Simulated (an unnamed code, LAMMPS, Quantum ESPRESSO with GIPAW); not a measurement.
# Melt-quench, DFT and GIPAW on a model silicate glass, part 3 of 3

LAMMPS, the unnamed code and Quantum ESPRESSO with GIPAW; PBE.

So far. Step 3 (Electric field gradients): The largest coupling is 84.2 MHz, on Ba9 (Ba[7]).

### 6. NMR parameters atom by atom

A spectrum shows classes of sites and no single atoms, so each atom is labelled by its neighbours.

Shifts follow from reference lines fitted to measured solids with this functional and these files. 29Si: δ = (307.6 − σ) / 1.246, zero at TMS, fitted to 11 measured sites in Al2Si2O5(OH)4, Al2SiO5, BaSiO3, Li2Si2O5, LiAlSi2O6, Mg3Si4O10(OH)2, Na2Si2O5, SiO2 and SrLi2SiO4 and others, with a scatter of 1.4 ppm (standard error over the points kept). Those crystals were relaxed in atoms and cell by the unnamed code on the PAW set used for this model (soft_1). The σ that goes into the line is σ_iso plus the shape term of a spherical sample, 8.3 ppm here. The silicon line rests on four-coordinate oxides alone.

The shieldings hold no macroscopic shape term. Neighbours count within bond cut-offs, each next neighbour once, also across a shared edge; Qn counts bridges to any network cation, and angles are those at anions between two network cations; modifiers count anions within a fixed reach (Li 2.6, Na and Ca 3.0, Sr 3.2, Ba 3.4, K 3.45 Å to O), and bonds to H stay out of an anion's mean; (×n) marks like atoms. Qn is a tetrahedron with n bridging anions; a number in brackets is a coordination number. C_Q is for 17O and 137Ba.

| atom | surroundings | further | mean bond (Å) | bridge angle (°) | σ_iso (ppm) | span (ppm) | δ_iso (ppm) | C_Q (MHz) | η_Q |
| --- | --- | --- | --- | --- | --- | --- | --- | --- | --- |
| Si1 | Q3 | next 3 Si | 1.649 | 126 | 405.1 | 76.9 | -84.9 | - | - |
| Si2 | Q3 | next 3 Si | 1.629 | 136 | 415.3 | 110.0 | -93.1 | - | - |
| Si3 | Q3 | next 3 Si | 1.648 | 140 | 415.6 | 99.4 | -93.3 | - | - |
| Si4 | Q3 | next 3 Si | 1.637 | 137 | 411.8 | 98.1 | -90.3 | - | - |
| Si5 | Q2 | next 2 Si | 1.658 | 126 | 406.4 | 108.7 | -86.0 | - | - |
| Si6 | Q3 | next 3 Si | 1.654 | 131 | 413.1 | 59.7 | -91.4 | - | - |
| Si7 | Q4 | next 4 Si | 1.637 | 143 | 426.5 | 46.3 | -102.1 | - | - |
| Si8 | Q3 | next 3 Si | 1.641 | 136 | 410.5 | 93.2 | -89.3 | - | - |
| Ba9 | Ba[7] | - | 2.840 | - | 5130 | 301 | - | -84.2 | 0.40 |
| Ba10 | Ba[5] | - | 2.770 | - | 5213 | 264 | - | -22.6 | 0.55 |
| Ba11 | Ba[7] | - | 2.929 | - | 5305 | 273 | - | -82.5 | 0.74 |
| Ba12 | Ba[8] | - | 2.878 | - | 5023 | 228 | - | 48.3 | 0.45 |
| O13 | bridging Si-O-Si | - | 1.632 | 147 | 178.1 | - | - | -5.25 | 0.20 |
| O14 | bridging Si-O-Si | - | 1.652 | 128 | 185.3 | - | - | -5.81 | 0.33 |
| O15 | non-bridging Si-O | near 2 Ba | 1.599 | - | 73.2 | - | - | -3.05 | 0.35 |
| O16 | non-bridging Si-O | near 3 Ba | 1.609 | - | 91.1 | - | - | -3.10 | 0.09 |
| O17 | non-bridging Si-O | near 3 Ba | 1.619 | - | 72.4 | - | - | -3.21 | 0.12 |
| O18 | bridging Si-O-Si | - | 1.665 | 123 | 167.5 | - | - | -4.88 | 0.45 |
| O19 | non-bridging Si-O | near 2 Ba | 1.586 | - | 89.1 | - | - | -2.95 | 0.35 |
| O20 | bridging Si-O-Si | - | 1.631 | 133 | 183.7 | - | - | -5.11 | 0.44 |
| O21 | bridging Si-O-Si | - | 1.641 | 153 | 192.8 | - | - | -6.23 | 0.33 |
| O22 | bridging Si-O-Si | - | 1.654 | 143 | 190.6 | - | - | -6.01 | 0.18 |
| O23 | non-bridging Si-O | near 3 Ba | 1.618 | - | 90.6 | - | - | -3.04 | 0.47 |
| O24 | non-bridging Si-O | near 3 Ba | 1.600 | - | 69.9 | - | - | -2.83 | 0.35 |
| O25 | bridging Si-O-Si | near 1 Ba | 1.661 | 155 | 178.6 | - | - | -5.92 | 0.27 |
| O26 | bridging Si-O-Si | near 1 Ba | 1.675 | 124 | 181.8 | - | - | -5.43 | 0.45 |
| O27 | bridging Si-O-Si | - | 1.653 | 135 | 194.1 | - | - | -5.66 | 0.46 |
| O28 | non-bridging Si-O | near 3 Ba | 1.616 | - | 62.4 | - | - | -2.99 | 0.15 |
| O29 | non-bridging Si-O | near 3 Ba | 1.608 | - | 94.4 | - | - | -3.22 | 0.21 |
| O30 | bridging Si-O-Si | near 1 Ba | 1.664 | 129 | 166.1 | - | - | -4.75 | 0.75 |
| O31 | bridging Si-O-Si | - | 1.665 | 129 | 184.1 | - | - | -5.62 | 0.40 |
| O32 | bridging Si-O-Si | near 2 Ba | 1.684 | 121 | 174.4 | - | - | -5.30 | 0.54 |

Gathered by surroundings (P_Q = |C_Q| (1 + η²/3)^½):

| nucleus | surroundings | atoms | scale | mean (ppm) | range (ppm) | mean P_Q (MHz) |
| --- | --- | --- | --- | --- | --- | --- |
| 29Si | Q2 | 1 | δ_iso | -86.0 | - | - |
| 29Si | Q3 | 6 | δ_iso | -90.4 | -93.3 to -84.9 | - |
| 29Si | Q4 | 1 | δ_iso | -102.1 | - | - |
| 17O | non-bridging Si-O | 8 | σ_iso | 80.4 | 62.4 to 94.4 | 3.09 |
| 17O | bridging Si-O-Si | 12 | σ_iso | 181.4 | 166.1 to 194.1 | 5.66 |
| 137Ba | Ba[8] | 1 | σ_iso | 5023 | - | 49.83 |
| 137Ba | Ba[5] | 1 | σ_iso | 5213 | - | 23.68 |
| 137Ba | Ba[7] | 2 | σ_iso | 5218 | 5130 to 5305 | 88.08 |

Simulated spectrum: 29Si MAS at 10 kHz, 9.4 T (79.6 MHz), lines broadened by 4 ppm; rigid lattice, with dipolar and J couplings left out.

δ (ppm), intensity and a bar:
```
     53.9       0.00 
     48.8       0.00 
     43.8       0.00 
     38.7       0.00 
     33.6       0.00 
     28.5       0.00 
     23.4       0.00 
     18.3       0.00 
     13.3       0.00 
      8.2       0.00 
      3.1       0.00 
     -2.0       0.00 
     -7.1       0.00 
    -12.1       0.00 
    -17.2       0.00 
    -22.3       0.00 
    -27.4       0.00 
    -32.5       0.00 
    -37.5       0.00 
    -42.6       0.00 
    -47.7       0.00 
    -52.8       0.00 
    -57.9       0.00 
    -62.9       0.00 
    -68.0       0.00 
    -73.1       0.01 
    -78.2       0.02 #
    -83.3       0.29 #########
    -88.4       0.65 ####################
    -91.3       1.00 ##############################
    -93.4       0.81 ########################
    -98.5       0.08 ##
   -101.9       0.31 #########
   -103.6       0.21 ######
   -108.7       0.01 
   -113.8       0.00 
   -118.8       0.00 
   -123.5       0.00
```

Well-separated maxima, weaker and overlapping ones left out (ppm: height): -91.3: 1.00, -101.9: 0.31. Spinning sidebands lie 126 ppm apart.

### 7. What the settings change

One setting is changed on the same model to see how far the values hang on it.

Mean and r.m.s. change of σ_iso (ppm) by element against the run above.

| run | Si mean | Si r.m.s. | O mean | O r.m.s. | Ba mean | Ba r.m.s. |
| --- | --- | --- | --- | --- | --- | --- |
| PBEsol | -3.6 | 3.6 | -6.8 | 7.0 | -41.1 | 41.5 |

### 8. A run with a fault

Contents of nmr.in:

```
&inputgipaw
  job = 'NMR_shift'
  prefix = 'x'
  tmp_dir = './tmp/'
  restart_mode = 'from_scratch'
  verbosity = 'low'
  q_gipaw = 0.01
  spline_ps = .true.
  conv_threshold = 1.0d-12
  use_nmr_macroscopic_shape = .false.
  pawproj(1) = .true.
  pawproj(2) = .true.
  pawproj(3) = .true.
/
```

Launch:

```console
mpirun -np 4 gipaw.x -in nmr.in > nmr.out
```

Log:

```text
[banner, memory and clock lines left out]
[a note of our patched build left out]

     Parallelizing q-star over 1 images

     IMPORTANT: XC functional enforced from input :
     Exchange-correlation= PBE
                           (   1   4   3   4   0   0   0)
     Any further DFT definition will be discarded
     Please, verify this is what you really want

     In Ba.pbe-spn-kjpaw_psl.1.0.0-gipaw.UPF the largest augmentation function (projectors 4 and 5, L = 2) is 15.9 times
     as large as its charge; the limit is 4.5
     Functions over the limit replaced by smooth ones with the moment of the charge, as in the saved run: 4

     Check: negative core charge=   -0.000003
[...]
projs nearly linearly dependent: l=0  n1,n2= 1, 2  s=  0.99046270
[...]
alpha_pv=     51.0715 eV

     spline_ps is .false., expect some extrapolation errors

     q-space interpolation up to    60.00 Rydberg

     GIPAW job: NMR_shift

     Error in routine gipaw_main:
     wrong or undefined job in input

     stopping ...
```

The program stopped with an error message. The fault: an unknown job.

### 9. Results

| Quantity | Value |
| --- | --- |
| non-bridging anions per network cation | 1.00 |
| 29Si in Q2 | 1 atom, mean δ_iso -86.0 ppm |
| 29Si in Q3 | 6 atoms, mean δ_iso -90.4 ppm |
| 29Si in Q4 | 1 atom, mean δ_iso -102.1 ppm |
| 17O, non-bridging Si-O | 8 atoms, mean σ_iso 80.4 ppm, mean P_Q 3.09 MHz |
| 17O, bridging Si-O-Si | 12 atoms, mean σ_iso 181.4 ppm, mean P_Q 5.66 MHz |
| 137Ba, Ba with 8 neighbours | 1 atom, mean σ_iso 5023 ppm, mean P_Q 49.83 MHz |
| 137Ba, Ba with 5 neighbours | 1 atom, mean σ_iso 5213 ppm, mean P_Q 23.68 MHz |
| 137Ba, Ba with 7 neighbours | 2 atoms, mean σ_iso 5218 ppm, mean P_Q 88.08 MHz |

In words: The 32 atoms fall into 8 classes of surroundings; 29Si covers δ_iso -102.1 to -84.9 ppm over Q2, Q3 and Q4. The mean 29Si shift falls with the number of bridging anions, by 4 to 12 ppm per bridge from Q2 to Q4, the order on which Qn assignments rest, though with so few atoms angles weigh in as well. Non-bridging oxygens have smaller couplings than bridging ones (mean P_Q 3.1 against 5.7 MHz), as their bonds to the modifiers are more ionic. Over the 6 sites of class Q3, δ_iso falls with the mean bridging angle, by 0.50 ppm for each degree (correlation -0.80; few points, so a rough guide). The cell grew by 1.3 % in volume. With PBEsol the shieldings of Ba move most, by 41.5 ppm r.m.s. A cell this small, quenched at 20 K/ps, samples local units but gives no reliable shares of them. Strain and the lack of motion tend to raise the couplings of tetrahedral and modifier sites above measured ones. In tests on four oxide crystals this set-up gave field gradients 4 to 9 % above those of a second PAW code at oxygen, and 6 % below at Al in corundum. Spin-orbit coupling is missing, which matters for the heavy atoms and their light neighbours. Semilocal functionals place the empty d states of Ba too low, which deshields neighbouring O and F too much. The response used a single k-point, (¼, ¼, ¼). In tests on three oxide cells of about 25 atoms that left errors of 1 to 3.5 ppm on Si and Al, under 1 ppm on B, Li and H and 5 to 12 ppm on O (r.m.s., against a shifted 2×2×2 mesh); other nuclei were not tested. Spans missed by up to 10 ppm on Si and Al and by tens of ppm on O, so none are given for anions.

[Banner, clock, file and message-heading lines were taken out of the pw.x and gipaw.x logs.]

[Logs are printed without paths, hosts, clocks, repeated set-up lines and the standing remarks that a program may print on its own settings, such as how far it seeks lower states.]

[Hosts, paths, dates, database ids (printed as entryN), source tags and the programs' standing remarks are cut or masked in the printed files.]

[Where a shifted k mesh is named, it is that of the shielding runs; field gradients and relaxations by the unnamed code can have run on the unshifted mesh.]

[This study's Quantum ESPRESSO runs used a patched development version (8.0dev).]
